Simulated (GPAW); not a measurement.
Entries from a set of simulations; values are calculated unless marked as measured.

```
! title: SnS (puckered monolayer (GeS type)): G0W0 with GPAW, start to end
! method: DFT, LDA, plane waves, PAW (and 1 further level or step)
! program: GPAW 26.7.0
! settings of one run: cutoff 550 eV, GPAW PAW setups 1.2.1 data release, 6×8×1 k-mesh
! cost: 5 runs, 9.2 min in all on 16 MPI ranks of Arm Neoverse V2, shared host (the runs of this entry)
! notes: Values taken over the cell’s volume include its vacuum. The start is a generated structure, not a measured one. Limits: no spin-orbit coupling. Bands and cutoff are finite, so the gap is not at the basis limit. The miss can reach some tenths of an eV and take either sign; the mesh is an error of its own.
! LDA gap: 1.17 eV, indirect
! G0W0 gap on the mesh: 1.79 eV
! GW settings: 8×8×1 mesh, 161 bands, screening to 48 eV, full frequency, Hilbert transform
! known limits: not at the basis limit; no spin-orbit coupling
CELL_PARAMETERS angstrom
4.02384 0.00000 0.00000
0.00000 3.97748 0.00000
0.00000 0.00000 13.40000
ATOMIC_POSITIONS crystal
Sn 0.06855 0.00000 0.60868
S 0.53145 0.50000 0.58047
Sn 0.56855 0.50000 0.39132
S 0.03145 0.00000 0.41953
```

```
! title: A GW chain in GPAW: GeSe (puckered monolayer (GeS type))
! method: DFT, PBE, plane waves, PAW (and 1 further level or step)
! program: GPAW 26.7.0
! settings of one run: cutoff 550 eV, GPAW PAW setups 1.2.1 data release, 6×8×1 k-mesh
! cost: 5 runs, 9.2 min in all on 16 MPI ranks of Arm Neoverse V2, shared host (the runs of this entry)
! notes: Values taken over the cell’s volume include its vacuum. The start is a generated structure, not a measured one. Limits: no spin-orbit coupling. Only 3 of the mesh’s irreducible points were corrected, so a valley elsewhere could overtake. Bands and cutoff are finite, so the gap is not at the basis limit. The miss can reach some tenths of an eV and take either sign; the mesh is an error of its own.
! PBE gap: 1.18 eV, indirect (only 9 meV under the direct gap)
! G0W0 gap on the mesh: 1.94 eV
! G0W0 gap over the zone (rigid shift): 1.75 eV
! GW settings: 6×8×1 mesh, 170 bands, screening to 48 eV, full frequency, Hilbert transform
! known limits: not at the basis limit; no spin-orbit coupling
CELL_PARAMETERS angstrom
4.24296 0.00000 0.00000
0.00000 3.97854 0.00000
0.00000 0.00000 13.40000
ATOMIC_POSITIONS crystal
Ge 0.09061 0.00000 0.59000
Se 0.50936 0.50000 0.59766
Ge 0.59061 0.50000 0.41000
Se 0.00936 0.00000 0.40234
```

[Paths, hosts, dates, memory and timing lines, banners, echoed tables and standing remarks are left out of the program output.]

[Logs are printed without paths, hosts, clocks, repeated set-up lines and the standing remarks that a program may print on its own settings, such as how far it seeks lower states.]

[Runs of the session that timed out or met a known fault of the program may be left out.]

[Hosts, paths, dates, database ids (printed as entryN), source tags and the programs' standing remarks are cut or masked in the printed files.]
